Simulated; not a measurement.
# Cl-SiSi-Cl chair bilayer (AA) in a perpendicular field, part 2 of 4

What dipole does a perpendicular field induce in the Cl-SiSi-Cl chair bilayer (AA), and does the gap follow? A positive field points along +c.

Plane-wave DFT, PBE-D3(BJ), built-in PAW (the session's first sound run).

So far. Step 2 (Relaxation): The lattice constant a goes from 3.663 to 3.895 Å.

## 3. Atoms held, field 0, start network

A sawtooth potential applies the field, turning back in the middle of the vacuum. With the dipole correction the typed value is the field outside the slab. The induced dipole is small, so the SCF threshold is tight.

The cell differs from the one that the last finished run ended in (c 57.200 → 30.673 Å).

Contents of input.yaml:

```yaml
crystal:
  lattice:
    - [3.8946794057, 0.0, 0.0]
    - [-1.9473397029, 3.372891305, 0.0]
    - [0.0, 0.0, 30.6731375821]
  atoms:
    - { symbol: Cl, position: [0.6666666667, 0.3333333333, 0.2934163476] }
    - { symbol: Si, position: [0.6666666667, 0.3333333333, 0.3610547396] }
    - { symbol: Si, position: [0.3333333333, 0.6666666667, 0.3848827255] }
    - { symbol: Cl, position: [0.3333333333, 0.6666666667, 0.4525094835] }
    - { symbol: Cl, position: [0.6666666667, 0.3333333333, 0.5474905165] }
    - { symbol: Si, position: [0.6666666667, 0.3333333333, 0.6151172745] }
    - { symbol: Si, position: [0.3333333333, 0.6666666667, 0.6389452604] }
    - { symbol: Cl, position: [0.3333333333, 0.6666666667, 0.7065836524] }
kpoints:
  mp_grid: { grid: [18, 18, 1] }
  band_path:
    path: [[0, 0, 0], [0.5, 0, 0], [0.33333333, 0.33333333, 0], [0, 0, 0]]
    npoints: 16
hamiltonian:
  xc: pbe
  dispersion: d3bj
scf:
  occupations: { method: fermi_dirac, width: 0.05 }
  convergence: { dr2_threshold: 1.0e-10 }
efield:
  axis: 3
  dipole_correction: true
  ramp_position: 0.97
  ramp_width: 0.06
  amplitude: 0
output:
  dos: { projected: true, e_range: [-6, 5] }
  bader: true
  write_potential: true
  write_density: true
  volumetric_format: npy
  elf: true
```

Run with:

```console
dft run input.yaml --threads 4 --pin off --max-ram 6144MiB --backend cpu --events-out ev --progress --plain --runs-dir out
```

Numbers of over 12 decimals in the logs are rounded to 6 here.

What it wrote:

```text
[...]
Crystal: 8 atoms, lattice volume = 402.932 Å³
Basis set: ecut = 420 eV, 7951 PW (Γ)
Bands: 30, of which v1, the nominal top of the filled ones, is band 22 counted from 1 (21 counted from 0)
Symmetry: 6 space group operations
k-points: 37 of 324 (time reversal used)
[...]
SCF iter   1: F=—  HF=-6868.128695 eV  |F-HF|=—  |Δ(HF+E_count)|=         —  Δρ=1.27e-3  dr2=9.51e-3  ethr=1.77e-3  p=0.000 e·Å  D=4.66e-14 V/Å  ΔV_dip=-0.00 eV  dr2_dipole=2.27e-8  V_vac-E_F(+/−)=5.25/5.25 eV  ⟨swp⟩=10.7  Hψ=7366  notcnv=0  defer=2
efield: sawtooth ramp at fractional position 0.9700 (set: `efield.ramp_position`, or a place that a band, a saddle search or an elastic batch's reference lends), width 0.0600; the density the first Hamiltonian is built on has a dipole p = 0.000 e·Å; the dipole correction subtracts the counter field D = 4.66e-14 V/Å, which shifts the + side's vacuum level by -0.00 eV against the − side's; the planar-averaged density in the ramp window peaks in size at 1.7e-6 e/Å³
[...]
SCF iter   2: F=—  HF=-6868.127025 eV  |F-HF|=—  |Δ(HF+E_count)|=   1.67e-3  Δρ=6.74e-4  dr2=2.22e-3  ethr=2.16e-5  p=0.000 e·Å  D=2.94e-5 V/Å  ΔV_dip=-0.00 eV  dr2_dipole=6.24e-8  V_vac-E_F(+/−)=5.17/5.17 eV  ⟨swp⟩=2.8  Hψ=2232  notcnv=0  defer=40
[...]
SCF iter  10: F=-6868.127602 eV  HF=-6868.127602 eV  |F-HF|=4.09e-11  |Δ(HF+E_count)|=  6.64e-10  Δρ=1.11e-7  dr2=8.55e-11  ethr=1.00e-12  p=-0.000 e·Å  D=-4.94e-7 V/Å  ΔV_dip=0.00 eV  dr2_dipole=1.21e-11  V_vac-E_F(+/−)=5.14/5.14 eV  ⟨swp⟩=8.7  Hψ=4428  notcnv=0
SCF 1 converged in 10 iterations: F = -6868.127602 eV  dr2 = 8.55e-11
[...]
NSCF: frozen V_eff on 49 k-points
efield: sawtooth ramp at fractional position 0.9700 (kept from the solve that this one continues, or follows in the run), width 0.0600; the density the first Hamiltonian is built on has a dipole p = -0.000 e·Å; the dipole correction subtracts the counter field D = -4.94e-7 V/Å, which shifts the + side's vacuum level by +0.00 eV against the − side's; the planar-averaged density in the ramp window peaks in size at 7.4e-7 e/Å³
WARN: The output density's exchange-correlation potential varies sharply where the density is thin. Do not read a vacuum level from v_tot or v_xc, or from such a field of the output density. On a cell that repeats whose density bears no net charge and no dipole along the vacuum's axis use v_es (v_loc + v_h of the components); under efield.dipole_correction with no amplitude use v_es + v_field, which holds any externa [...]
SCF converged after 10 iterations
Free energy (F): -6868.127602 eV
[...]
Internal energy: -6868.127601 eV  (E = F + TS)
E sigma→0 (E₀):  -6868.127602 eV
Entropy (-TS):   -0.000000 eV (-0.000 meV/atom)
Fermi energy:    -0.672279 eV
Dipole field:    D = 0.000003 V/Å  (p = 0.000006 e·Å, saw-weighted, corrected)
Work function:   Φ+ = 5.1395 eV   Φ− = 5.1396 eV
Levels:          The Fermi level and band energies are counted from a zero that moves with the ramp; work functions are not
[...]
--- Band table (eV; the first three rows and the last of 37) ---
  k-point 0: bands = [... 18 lower, -1.3417, -1.3417, -1.3183, -1.3183, -0.1106, 0.0093, 1.9053, 2.1819, ... 4 higher]
  k-point 1: bands = [... 18 lower, -1.5884, -1.5670, -1.3930, -1.3676, 0.0388, 0.1845, 1.9909, 2.1314, ... 4 higher]
  k-point 2: bands = [... 18 lower, -2.0791, -2.0669, -1.5252, -1.4944, 0.2953, 0.4670, 1.8612, 1.9698, ... 4 higher]
  k-point 36: bands = [... 18 lower, -3.9779, -3.9779, -3.4184, -3.2648, 2.5312, 2.5312, 2.7470, 2.7470, ... 4 higher]
--- Bader charges: 8 sites ---
  site symbol  charge [e]  shift [e]
     0     Cl     -0.7243     0.0041
     1     Si      0.7237     0.0041
     2     Si      0.7240     0.0041
     3     Cl     -0.7234     0.0041
     4     Cl     -0.7234     0.0041
     5     Si      0.7240     0.0041
     6     Si      0.7237     0.0041
     7     Cl     -0.7243     0.0041
  estimated error of the sums over rays = 3.3e-4 e
```

The job ended after 81 s (4 threads of Intel Xeon Platinum 8259CL at 2.50GHz (Skylake/Cascade Lake), shared host; peak memory 0.98 GiB).

Numbers from this step:

```yaml
dipole_along_the_normal: 6.24e-6 e·Å
gap_along_the_path: 1.208 eV
smallest_direct_gap_along_the_path: 1.208 eV
ionisation_energy_upper_face: 5.786 eV
electron_affinity_upper_face: 4.578 eV
gap_the_smaller_of_path_and_mesh: 1.208 eV
```

Running mean over a fixed 2.7 Å (it still follows the layers) of the planar mean; the ramp of the sawtooth is left out. Table of electron's electrostatic potential energy less the Fermi level by z:

```csv
z (Å),electron's electrostatic potential energy less the Fermi level (eV)
3.5,5.14
4.0,5.14
4.5,5.14
5.0,5.14
5.5,5.14
6.0,5.13
6.5,5.08
7.0,4.77
7.5,3.61
8.0,2.05
8.5,1.07
9.0,0.301
9.5,-1.35
10.0,-3.43
10.5,-4.97
11.0,-5.94
11.5,-6.29
12.0,-5.75
12.5,-4.68
13.0,-2.98
13.5,-0.884
14.0,0.479
14.5,1.07
15.0,1.61
15.5,1.73
16.0,1.26
16.5,0.727
17.0,-0.283
17.5,-2.26
18.0,-4.17
18.5,-5.43
19.0,-6.20
19.5,-6.16
20.0,-5.35
20.5,-4.04
21.0,-2.09
21.5,-0.145
22.0,0.851
22.5,1.62
23.0,3.06
23.5,4.48
24.0,5.03
24.5,5.12
25.0,5.14
25.5,5.14
26.0,5.14
26.5,5.14
27.0,5.14
27.5,5.14
```

The density of states has structure finer than the step of the table below, so its rows give means over 0.2 eV, whole bins alone (the curve runs from -6 to 2.55 eV). Peaks (eV: height): -5.37: 9.27, -5.15: 26.3, -4.92: 13.8, -4.02: 14.9, -3.79: 12.5, -3.44: 28.2, -3.30: 18.1.

Density of states against energy, zero at the Fermi level of the run, which the smearing sets inside the gap; means over each step:

```csv
energy (eV),density of states (states/eV a cell)
-5.8,0
-5.6,2.42
-5.4,7.46
-5.2,9.61
-5.0,10.0
-4.8,6.32
-4.6,5.22
-4.4,3.31
-4.2,3.93
-4.0,10.1
-3.8,9.80
-3.6,11.6
-3.4,17.5
-3.2,12.5
-3.0,3.48
-2.8,1.89
-2.6,2.37
-2.4,2.77
-2.2,2.84
-2.0,2.93
-1.8,3.36
-1.6,4.11
-1.4,2.57
-1.2,1.86
-1.0,1.46
-0.8,1.13
-0.6,0.152
-0.4,0
-0.2,0
0.0,0
0.2,0
0.4,0
0.6,0.0813
0.8,0.368
1.0,1.14
1.2,2.87
1.4,3.58
1.6,2.26
1.8,1.86
2.0,1.54
2.2,1.72
2.4,4.44
```

Projected DOS per atom over height of the atomic layer and energy from the Fermi level. Layers: Cl Si Si Cl Cl Si Si Cl from below.

Ten even steps from '0' (0.00 states/eV) to '9' (3.32 states/eV), each cell a mean:
```
01100110
00000000
01100110
01100110
00000000
00000000
00000000
00000000
00000000
00000000
11111111
11111111
10011001
10011001
50055005
91199119
51155115
11111111
21122112
42244224
21122112
00000000
```
Columns: height of the atomic layer (Å) from 9 to 21.7 (not evenly spaced); rows upwards: energy from the Fermi level (eV) from -5.96 to 2.5.

The electronic bands at the labelled points (eV, zero at the Fermi level of the run, which the smearing sets inside the gap):

```csv
point,band 19,band 20,band 21,band 22,band 23,band 24,band 25,band 26
Γ,-0.67,-0.67,-0.65,-0.65,0.56,0.68,2.58,2.85
halfway,-2.63,-2.55,-1.28,-1.22,1.31,1.38,2.21,2.33
M,-3.40,-3.29,-1.64,-1.56,0.98,0.99,2.75,2.85
halfway,-3.35,-3.35,-2.29,-2.19,2.55,2.56,2.96,3.12
K,-3.31,-3.31,-2.75,-2.59,3.20,3.20,3.42,3.42
halfway,-2.73,-2.65,-1.77,-1.69,1.90,1.99,3.13,3.15
Γ,-0.67,-0.67,-0.65,-0.65,0.56,0.68,2.58,2.85
```

Electrostatic potential energy in the ca plane at fractional y = 0.333, with atoms of Cl and Si within 0.2 Å of it. With pseudopotentials it is smooth inside the atoms' cores, unlike the true potential.

Ten even steps from '0' (-50 eV) to '9' (4 eV), each cell a mean:
```
99999999999999999988899877889999999999998889
99999999999999999842478632478999999999963358
99999999999999999500037300058999999999820016
99999999999999999500037300058999999999820016
99999999999999999741368621378999999999862247
99999999999999999987899877789999999999998789
99999999999999999999999988888999999999999999
99999999999999999999999999888999999999999999
99999999999999999999999999888999999999999999
99999999999999999999999998888999999999999999
```
Columns run along c (16.0 Å, from fractional 0.07 to 0.59 of the cell; values clipped at the 3rd and 97th percentile), rows up along a (3.9 Å). Atoms in or near the plane, at fractional coordinates: Cl at (0.29, 0.67), Si at (0.36, 0.67), Cl at (0.55, 0.67).

ELF in the ca plane at fractional y = 0.333, with atoms of Cl and Si within 0.2 Å of it. It is the smooth field of the valence electrons, not physical close to the nuclei.

Values, 6 rows by 16 columns, each cell a mean:
```
0.00 0.00 0.00 0.00 0.01 0.22 0.80 0.78 0.45 0.80 0.38 0.17 0.23 0.16 0.83 0.72
0.00 0.00 0.00 0.00 0.01 0.30 0.79 0.65 0.56 0.40 0.27 0.01 0.01 0.31 0.75 0.70
0.00 0.00 0.00 0.00 0.01 0.29 0.82 0.74 0.55 0.51 0.31 0.03 0.03 0.28 0.81 0.75
0.00 0.00 0.00 0.00 0.00 0.16 0.70 0.68 0.38 0.84 0.39 0.29 0.39 0.11 0.73 0.60
0.00 0.00 0.00 0.00 0.00 0.01 0.12 0.12 0.15 0.64 0.33 0.58 0.72 0.09 0.12 0.09
0.00 0.00 0.00 0.00 0.00 0.04 0.27 0.26 0.20 0.71 0.35 0.53 0.68 0.07 0.28 0.21
```
Columns run along c (16.0 Å, from fractional 0.07 to 0.59 of the cell), rows up along a (3.9 Å). Atoms in or near the plane, at fractional coordinates: Cl at (0.29, 0.67), Si at (0.36, 0.67), Cl at (0.55, 0.67).

Valence density in the ca plane at fractional y = 0.333, with atoms of Cl and Si within 0.2 Å of it. It is the smooth field of the valence electrons, not physical close to the nuclei.

Values in e/Å³, 6 rows by 16 columns, each cell a mean:
```
0.0 0.0 0.0 0.0 0.0 0.0 0.5 0.7 0.3 0.4 0.1 0.1 0.0 0.0 0.6 0.6
0.0 0.0 0.0 0.0 0.0 0.0 1.0 1.2 0.5 0.2 0.1 0.0 0.0 0.1 1.1 1.2
0.0 0.0 0.0 0.0 0.0 0.0 1.0 1.3 0.4 0.3 0.1 0.0 0.0 0.1 1.2 1.2
0.0 0.0 0.0 0.0 0.0 0.0 0.2 0.4 0.2 0.4 0.1 0.1 0.1 0.0 0.3 0.3
0.0 0.0 0.0 0.0 0.0 0.0 0.0 0.0 0.1 0.2 0.1 0.2 0.2 0.0 0.0 0.0
0.0 0.0 0.0 0.0 0.0 0.0 0.0 0.1 0.1 0.2 0.1 0.2 0.2 0.0 0.1 0.1
```
Columns run along c (16.0 Å, from fractional 0.07 to 0.59 of the cell), rows up along a (3.9 Å). Atoms in or near the plane, at fractional coordinates: Cl at (0.29, 0.67), Si at (0.36, 0.67), Cl at (0.55, 0.67).

The gap is 1.21 eV, with the valence edge 5.79 eV and the conduction edge 4.58 eV under the upper vacuum level.

## 4. Single point, field 0.1 V/Å

input.yaml, as its differences from that of step 3:

```diff
@@ -28,8 +28,6 @@
   dipole_correction: true
-  ramp_position: 0.97
-  ramp_width: 0.06
-  amplitude: 0
+  ramp_position: 0.9583
+  ramp_width: 0.0835
+  amplitude: 0.1
 output:
-  dos: { projected: true, e_range: [-6, 5] }
-  bader: true
   write_potential: true
@@ -37,2 +35 @@
   volumetric_format: npy
-  elf: true
```

What it wrote:

```text
[...]
Crystal: 8 atoms, lattice volume = 402.932 Å³
Basis set: ecut = 420 eV, 7951 PW (Γ)
Bands: 30, of which v1, the nominal top of the filled ones, is band 22 counted from 1 (21 counted from 0)
Symmetry: 6 space group operations
k-points: 37 of 324 (time reversal used)
[...]
k-point 0: bands = [... 18 lower, -1.4400, -1.4400, -1.2204, -1.2204, -0.1756, 0.0735, 1.8619, 2.0826, ... 4 higher]
  k-point 1: bands = [... 18 lower, -1.6876, -1.4904, -1.4681, -1.2705, -0.0201, 0.2426, 1.9324, 2.1196, ... 4 higher]
  k-point 2: bands = [... 18 lower, -2.1824, -1.9637, -1.6202, -1.3997, 0.2415, 0.5198, 1.7919, 2.0377, ... 4 higher]
  k-point 36: bands = [... 18 lower, -3.9525, -3.9093, -3.4740, -3.2082, 2.4802, 2.4900, 2.7809, 2.8033, ... 4 higher]
[key lines of the parts left out:]
SCF converged after 12 iterations
Free energy (F): -6868.131684 eV
Fermi energy:    -0.665244 eV
Dipole field:    D = 0.036665 V/Å  (p = 0.081644 e·Å, saw-weighted, corrected)
```

Elapsed: 36 s, on 4 threads; peak memory 0.97 GiB; 2.2 min of CPU time.

The dipole is 0.0816 e·Å, and the gap 1.045 eV.

## 5. Atoms held, field -0.1 V/Å

input.yaml, as its differences from that of step 4:

```diff
@@ -30,3 +30,3 @@
   ramp_width: 0.0835
-  amplitude: 0.1
+  amplitude: -0.1
 output:
```

What it wrote:

```text
[...]
Crystal: 8 atoms, lattice volume = 402.932 Å³
Basis set: ecut = 420 eV, 7951 PW (Γ)
Bands: 30, of which v1, the nominal top of the filled ones, is band 22 counted from 1 (21 counted from 0)
Symmetry: 6 space group operations
k-points: 37 of 324 (time reversal used)
[...]
k-point 0: bands = [... 18 lower, -1.4398, -1.4398, -1.2202, -1.2202, -0.1754, 0.0737, 1.8621, 2.0828, ... 4 higher]
  k-point 1: bands = [... 18 lower, -1.6874, -1.4902, -1.4679, -1.2704, -0.0199, 0.2428, 1.9326, 2.1198, ... 4 higher]
  k-point 2: bands = [... 18 lower, -2.1822, -1.9636, -1.6200, -1.3995, 0.2417, 0.5200, 1.7921, 2.0379, ... 4 higher]
  k-point 36: bands = [... 18 lower, -3.9523, -3.9091, -3.4738, -3.2080, 2.4804, 2.4902, 2.7811, 2.8035, ... 4 higher]
[key lines of the parts left out:]
SCF converged after 12 iterations
Free energy (F): -6868.131684 eV
Fermi energy:    -0.665049 eV
Dipole field:    D = -0.036665 V/Å  (p = -0.081644 e·Å, saw-weighted, corrected)
```

Run time: 37 s. Hardware: 4 threads; peak memory 0.97 GiB.

The dipole is -0.0816 e·Å, and the gap 1.045 eV.

## 6. Single point, field 0.5 V/Å

input.yaml, as its differences from that of step 5:

```diff
@@ -28,5 +28,5 @@
   dipole_correction: true
-  ramp_position: 0.9583
-  ramp_width: 0.0835
-  amplitude: -0.1
+  ramp_position: 0.905
+  ramp_width: 0.19
+  amplitude: 0.5
 output:
```

What it wrote:

```text
[...]
Crystal: 8 atoms, lattice volume = 402.932 Å³
Basis set: ecut = 420 eV, 7951 PW (Γ)
Bands: 30, of which v1, the nominal top of the filled ones, is band 22 counted from 1 (21 counted from 0)
Symmetry: 6 space group operations
k-points: 37 of 324 (time reversal used)
[...]
k-point 0: bands = [... 18 lower, -1.8560, -1.8560, -0.8094, -0.8094, -0.5852, 0.4677, 1.3967, 1.6653, ... 4 higher]
  k-point 1: bands = [... 18 lower, -2.1032, -1.9062, -1.0565, -0.8595, -0.4261, 0.6317, 1.4732, 1.6908, ... 4 higher]
  k-point 2: bands = [... 18 lower, -2.5966, -2.0355, -1.5498, -0.9883, -0.1610, 0.9020, 1.3648, 2.0318, ... 4 higher]
  k-point 36: bands = [... 18 lower, -3.8450, -3.6588, -3.4287, -2.8024, 2.0591, 2.1290, 3.0421, 3.1210, ... 4 higher]
[key lines of the parts left out:]
SCF converged after 13 iterations
Free energy (F): -6868.229881 eV
Fermi energy:    -0.661142 eV
Dipole field:    D = 0.184916 V/Å  (p = 0.411760 e·Å, saw-weighted, corrected)
```

It took 39 s on 4 threads; peak memory 0.96 GiB; 2.5 min of CPU time.

The dipole is 0.412 e·Å, and the gap 0.224 eV.

## 7. Single point, field -0.3 V/Å

input.yaml, as its differences from that of step 6:

```diff
@@ -28,6 +28,8 @@
   dipole_correction: true
-  ramp_position: 0.905
-  ramp_width: 0.19
-  amplitude: 0.5
+  ramp_position: 0.9559
+  ramp_width: 0.0881
+  amplitude: -0.3
 output:
+  dos: { projected: true, e_range: [-6, 5] }
+  bader: true
   write_potential: true
@@ -35 +37,2 @@
   volumetric_format: npy
+  elf: true
```

What it wrote:

```text
[...]
Crystal: 8 atoms, lattice volume = 402.932 Å³
Basis set: ecut = 420 eV, 7951 PW (Γ)
Bands: 30, of which v1, the nominal top of the filled ones, is band 22 counted from 1 (21 counted from 0)
Symmetry: 6 space group operations
k-points: 37 of 324 (time reversal used)
[...]
--- Bader charges: 8 sites ---
  site symbol  charge [e]  shift [e]
     0     Cl     -0.7124     0.0041
     1     Si      0.7448     0.0055
     2     Si      0.7029     0.0027
     3     Cl     -0.7326     0.0041
     4     Cl     -0.7140     0.0041
     5     Si      0.7448     0.0055
     6     Si      0.7025     0.0027
     7     Cl     -0.7361     0.0041
  estimated error of the sums over rays = 3.2e-4 e
[key lines of the parts left out:]
SCF converged after 12 iterations
Free energy (F): -6868.164348 eV
Fermi energy:    -0.661979 eV
Dipole field:    D = -0.110056 V/Å  (p = -0.245066 e·Å, saw-weighted, corrected)
```

Wall time 87 s (4 threads); peak memory 0.96 GiB.

The dipole is -0.245 e·Å, and the gap 0.618 eV.

## 8. Response, atoms held

This step: plane-wave DFT, PBE-D3(BJ), built-in PAW; response to a field along the normal, atoms held.

The dipoles give the slope, and the difference of two potentials shows where the field is screened.

Numbers from this step:

```yaml
equivalent_conductor_thickness_p_eps_0ae: 11.25 Å
distance_between_the_outer_atoms: 12.67 Å
```

Table of dipole of the cell by applied field:

```csv
applied field (V/Å),dipole of the cell (e·Å)
-0.300,-0.245
-0.100,-0.0816
0.000,6.2e-6
0.100,0.0816
0.500,0.412
```

Local field over the applied field, running mean. From the potentials at -0.1 and 0.1 V/Å; running mean over 2.5 Å. The local field over applied field by z:

```csv
z (Å),local field over applied field
5,0.999
6,0.990
7,0.900
8,0.604
9,0.314
10,0.185
11,0.140
12,0.137
13,0.196
14,0.329
15,0.505
16,0.464
17,0.272
18,0.165
19,0.147
20,0.137
21,0.217
22,0.393
23,0.713
24,0.950
25,0.996
26,1.000
```

The induced electron density oscillates, so the rows of the table below give means over windows of 1 Å about each position, cut where the curve ends. Its maxima inside the range that stand out by 2 % of the span (Å: e/Å³ per V/Å): 8.2: 0.00400, 10.9: 0.00322, 12.9: 0.00128, 16.0: 0.00367, 18.7: 0.00321, 20.6: 0.00131. Its minima: 10.1: -0.00131, 11.9: -0.00321, 14.6: -0.00367, 17.8: -0.00128, 19.7: -0.00322, 22.4: -0.00400.

Electrons, planar mean, per unit field. Table of induced electron density by z; means over each step:

```csv
z (Å),induced electron density (e/Å³ per V/Å)
5,2.8e-6
6,4.6e-5
7,5.7e-4
8,0.00306
9,9.7e-4
10,-7.4e-4
11,0.00196
12,-0.00197
13,7.5e-4
14,-0.00139
15,-0.00183
16,0.00284
17,2.9e-4
18,-3.3e-4
19,0.00131
20,-0.00150
21,6.3e-4
22,-0.00224
23,-0.00215
24,-2.6e-4
25,-1.9e-5
26,-1.2e-6
```

The smaller of the gaps on the path and on the k-mesh, counted as 0 under 0.03 eV. Table of gap by applied field:

```csv
applied field (V/Å),gap (eV)
-0.300,0.618
-0.100,1.04
0.000,1.21
0.100,1.04
0.500,0.224
```

By hand: between -0.1 and 0.1 V/Å the dipole changes by 0.1633 e·Å, a slope of 0.8164 e·Å²/V. A perfect conductor of thickness t has p = ε₀AEt, so t = 180.95 × 0.8164 / 13.136 = 11.25 Å (e/ε₀ = 180.95 V·Å, A in Å²).

The induced dipole is that of a conductor 11.25 Å thick.

(Part 2 of 4 ends here.)

[Logs are printed without paths, hosts, clocks, repeated set-up lines and the standing remarks that a program may print on its own settings, such as how far it seeks lower states.]

[Hosts, paths, dates, database ids (printed as entryN), source tags and the programs' standing remarks are cut or masked in the printed files.]

[Maps of the electrostatic potential energy from the program leave out the sawtooth potential of an applied field or a dipole correction, so their vacuum need not be flat; planar profiles and work functions include it.]
